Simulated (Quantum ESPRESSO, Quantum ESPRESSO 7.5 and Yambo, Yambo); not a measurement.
## WSe2: G0W0 with Yambo, start to end

How does a plane-wave GW calculation on WSe2 run from the first input to the gap?

Calculated with Quantum ESPRESSO 7.5 and Yambo 5.3.0; PBE and many-body steps on it, plane waves.

Most raw output is cut from this account.

## (1) The structure

The cell holds 3 atoms: 1 W and 2 Se. Cell: a = 3.322 Å, b = 3.322 Å, c = 16.000 Å, α = 90.0°, β = 90.0°, γ = 120.0°. Vacuum lies along c.

As a file:

```cif
data_structure
_symmetry_space_group_name_H-M 'P 1'
_symmetry_Int_Tables_number 1
_cell_length_a 3.3223
_cell_length_b 3.3223
_cell_length_c 16.0000
_cell_angle_alpha 90.000
_cell_angle_beta 90.000
_cell_angle_gamma 120.000
_cell_volume 152.94
loop_
_atom_site_label
_atom_site_type_symbol
_atom_site_fract_x
_atom_site_fract_y
_atom_site_fract_z
_atom_site_occupancy
W1 W 0.33333 0.66667 0.50000 1
Se2 Se 0.66667 0.33333 0.60491 1
Se3 Se 0.66667 0.33333 0.39509 1
```

The structure was relaxed with PBE. The runs that relaxed it are not among those shown. Spin-orbit coupling is left out unless a step names it.

## (2) Ground state

This step: Quantum ESPRESSO 7.5; DFT, PBE, plane waves, norm-conserving pseudopotentials.

The ground-state density comes first.

pw.in

```
&control
  calculation = 'scf'
  prefix = 'x'
  outdir = 'o'
  pseudo_dir = 'pseudo'
/
&system
  ibrav = 0
  nat = 3
  ntyp = 2
  ecutwfc = 104.0
  nbnd = 36
  force_symmorphic = .true.
/
&electrons
  conv_thr = 1e-10
  electron_maxstep = 80
  mixing_beta = 0.5
/
ATOMIC_SPECIES
  W 183.84 W.upf
  Se 78.971 Se.upf
CELL_PARAMETERS angstrom
  3.3222559207 -0.0000000002 0.0000000000
  -1.6611279602 2.8771580253 0.0000000000
  0.0000000000 0.0000000000 16.0000000000
ATOMIC_POSITIONS crystal
  W 0.3333333333 0.6666666667 0.5000000000
  Se 0.6666666667 0.3333333333 0.6049054918
  Se 0.6666666667 0.3333333333 0.3950945082
K_POINTS automatic
  12 12 1 0 0 0
```

Command:

```
$ OMP_NUM_THREADS=1 mpirun -n 8 pw.x -nk 8 -in pw.in > pw.out
```

It took 58 s on 8 MPI ranks of Arm Neoverse V1, shared host; peak memory 1.6 GiB.

Numbers from this step:

```
total energy               : -20474.9274 eV
gap                        : 1.543 eV
k of the valence top       : 0.3333, 0.3333, 0
k of the conduction bottom : 0.3333, 0.3333, 0
least direct gap           : 1.543 eV
```

The gap is direct, at (0.333, 0.333, 0.000).

## (3) Empty states on the mesh, 6×6×1 mesh, 102 bands

The sums over transitions need many empty states on a uniform mesh; this step solves for them.

pw.in: that of step 2 with these lines changed.

```diff
@@ -1,3 +1,3 @@
 &control
-  calculation = 'scf'
+  calculation = 'nscf'
   prefix = 'x'
@@ -11,3 +11,3 @@
   ecutwfc = 104.0
-  nbnd = 36
+  nbnd = 102
   force_symmorphic = .true.
@@ -15,5 +15,6 @@
 &electrons
-  conv_thr = 1e-10
+  conv_thr = 1e-9
   electron_maxstep = 80
-  mixing_beta = 0.5
+  diago_full_acc = .true.
+  diago_thr_init = 5e-6
 /
@@ -31,2 +32,2 @@
 K_POINTS automatic
-  12 12 1 0 0 0
+  6 6 1 0 0 0
```

Command:

```
$ OMP_NUM_THREADS=1 mpirun -n 8 pw.x -nk 4 -in pw.in > pw.out
```

It took 24 s on 8 MPI ranks; peak memory 1.2 GiB.

Numbers from this step:

| Property | Result |
| --- | --- |
| gap | 1.543 eV |
| k of the valence top | 0.3333, 0.3333, 0 |
| k of the conduction bottom | 0.3333, 0.3333, 0 |
| least direct gap | 1.543 eV |
| k points computed | 7 |
| lowest point of the top converged band, above the valence top | 31.69 eV |

On this mesh the gap is 1.543 eV.

## (4) Conversion and set-up

This step: Yambo 5.3.0; conversion and set-up on PBE, plane waves, norm-conserving pseudopotentials.

The states are converted to the many-body program's format and the q mesh is built.

Command:

```
$ (cd o/x.save; p2y > p2y.log; mv SAVE ../..); yambo > setup.log
```

## (5) Screening and self-energy, 6×6×1 mesh, 102 bands, screening to 108.8 eV

Now the one-shot GW correction: screening in the RPA, then the self-energy of the levels asked for.

This step: G0W0 on PBE, plane waves, norm-conserving pseudopotentials.

gw1.in

```
HF_and_locXC
gw0
dyson
ppa
em1d
rim_cut
rim_w
RandQpts= 3000000
RandGvec= 100 RL
CUTGeo= "slab z"
RandGvecW= 9 RL
EXXRLvcs= 104 Ry
VXCRLvcs= 416 Ry
Chimod= "HARTREE"
% BndsRnXp
 1 | 102 |
%
NGsBlkXp= 8 Ry
% LongDrXp
 1 | 1 | 0 |
%
% GbndRnge
 1 | 102 |
%
DysSolver= "n"
ExtendOut
PPAPntXp= 27.21138 eV
% QPkrange
 7 | 7 | 30 | 33 |
 1 | 1 | 30 | 33 |
%
```

Command:

```
$ OMP_NUM_THREADS=2 mpirun -n 4 yambo -F gw1.in -J gw1 -C gw1 > gw1.log
```

Numbers from this step:

* G0W0 gap on the points computed: 2.446 eV
* starting gap on the mesh: 1.543 eV
* k of the valence top: 0.3333, 0.3333, 0
* k of the conduction bottom: 0.3333, 0.3333, 0
* least direct G0W0 gap on the computed points: 2.446 eV
* Z at the valence top: 0.7485
* Z at the conduction bottom: 0.7438

The gap on the mesh goes from 1.54 eV to 2.45 eV, a correction of +0.90 eV.

Limits: finite bands, cutoff and mesh; no spin-orbit coupling. v1 is the top filled band, c1 the lowest empty one. The levels before and after the correction (eV, zero at the valence-band top of each column):

```
           conduction bottom  valence top
Kohn-Sham               1.54         0.00
     G0W0               2.45         0.00
```

```
                        level  energy (eV)
Kohn-Sham  (0.333 0.333 0) v2       -2.333
Kohn-Sham  (0.333 0.333 0) v1        0.000
Kohn-Sham  (0.333 0.333 0) c1        1.543
Kohn-Sham  (0.333 0.333 0) c2        2.821
     G0W0  (0.333 0.333 0) v2       -2.787
     G0W0  (0.333 0.333 0) v1        0.000
     G0W0  (0.333 0.333 0) c1        2.446
     G0W0  (0.333 0.333 0) c2        3.646
```

## (6) Where the time went

Times are wall times on the hardware named with each run, good to a factor of about two.

```
                     step     time  memory (GiB)
             ground state     58 s           1.6
 empty states on the mesh     24 s           1.2
```

## (7) Summary of results

```yaml
pbe_gap: 1.54 eV, direct
g0w0_gap_on_the_mesh: 2.45 eV
gw_settings: 6×6×1 mesh, 102 bands, screening to 108.8 eV, Godby-Needs plasmon pole
known_limits: not at the basis limit; no spin-orbit coupling
```

G0W0 moves the gap on the mesh from 1.54 eV to 2.45 eV (+0.90 eV), with Z of 0.75 and 0.74 at the edges. Only 2 of the mesh's irreducible points were corrected, so a valley elsewhere could overtake. The dearest step here is «screening and self-energy». Bands and cutoff are finite, so the gap is not at the basis limit. The miss can reach some tenths of an eV and take either sign; the mesh is an error of its own. In the G0W0 run levels were corrected at 2 k points alone, so a gap called «on the mesh» is the least over those, and an edge elsewhere would be missed. The many-body steps are scalar-relativistic: spin-orbit coupling is not in them.

[Paths, hosts, dates, memory and timing lines, banners, echoed tables and standing remarks are left out of the program output.]

[Logs are printed without paths, hosts, clocks, repeated set-up lines and the standing remarks that a program may print on its own settings, such as how far it seeks lower states.]

[Runs of the session that timed out or met a known fault of the program may be left out.]

[Hosts, paths, dates, database ids (printed as entryN), source tags and the programs' standing remarks are cut or masked in the printed files.]
